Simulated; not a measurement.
Computed results, one entry a study.

```cif
data_timn2
_symmetry_space_group_name_H-M 'I4/mmm'
_symmetry_Int_Tables_number 139
_cell_length_a 2.8676
_cell_length_b 2.8676
_cell_length_c 8.6673
_cell_angle_alpha 90.000
_cell_angle_beta 90.000
_cell_angle_gamma 90.000
_cell_volume 71.27
loop_
_atom_site_label
_atom_site_type_symbol
_atom_site_symmetry_multiplicity
_atom_site_Wyckoff_symbol
_atom_site_fract_x
_atom_site_fract_y
_atom_site_fract_z
_atom_site_occupancy
Ti1 Ti 2 a 0.00000 0.00000 0.00000 1
Mn1 Mn 4 e 0.00000 0.00000 0.32666 1
_calc_subject 'Phonon-limited resistivity of TiMn2 in the C11b ordering'
_calc_method 'DFT PBEsol, scalar-relativistic, plane waves, PAW'
_calc_program 'unnamed code'
_calc_settings_of_one_run 'cutoff 420 eV, 9×9×9 k-mesh, Methfessel-Paxton occupations, smearing width 0.2 eV, 12×12×12 scattering mesh, 3×3×3 q-mesh'
_calc_cost '9 runs, 25 min in all on 4 threads of Arm Neoverse V1, shared host (the runs of this entry)'
_calc_notes 'The structure was built from a prototype and need not be the compound’s stable phase. The program’s warnings: phonon interpolation lacks quadrupole term. The resistivity is not converged: the component that moves most changes by 21 % between the two finest meshes at 300 K. The structure is a hand-built model. In the run quoted no mode is imaginary at the wavevectors of the 3×3×3 mesh; wavevectors off that mesh are interpolated. Only scattering by harmonic phonons counts; impurities, grain boundaries and thermal expansion are left out. The structure was built by hand as an ordered model, and its stability against other phases was not tested.'
_calc_run 'PBEsol, q 3×3×3, k 9×9×9, scattering 12×12×12'
_calc_coupling_constant_lambda '0.312'
_calc_log_mean_phonon_energy_omega_log '26.6 meV'
_calc_states_at_the_fermi_level '1.23 states/eV/spin/cell'
_calc_resistivity_at_300_k '15.1, 15.1, 22.9 μΩ cm (xx, yy, zz)'
_calc_drude_plasma_energy '4.65, 4.65, 3.82 eV (xx, yy, zz)'
_calc_resistivity_times_mean_free_path '8.70, 8.70, 12.5 × 10⁻¹⁶ Ω m² (xx, yy, zz)'
_calc_hall_coefficient_at_300_k '44, 44, 19 (field along x, y, z) × 10⁻¹¹ m³/C'
_calc_change_between_its_two_finest_scattering_meshes 'λ 6 %, resistivity at 300 K 21 %'
_calc_time_of_that_run '14 min'
```

[Logs are printed without paths, hosts, clocks, repeated set-up lines and the standing remarks that a program may print on its own settings, such as how far it seeks lower states.]

[Hosts, paths, dates, database ids (printed as entryN), source tags and the programs' standing remarks are cut or masked in the printed files.]
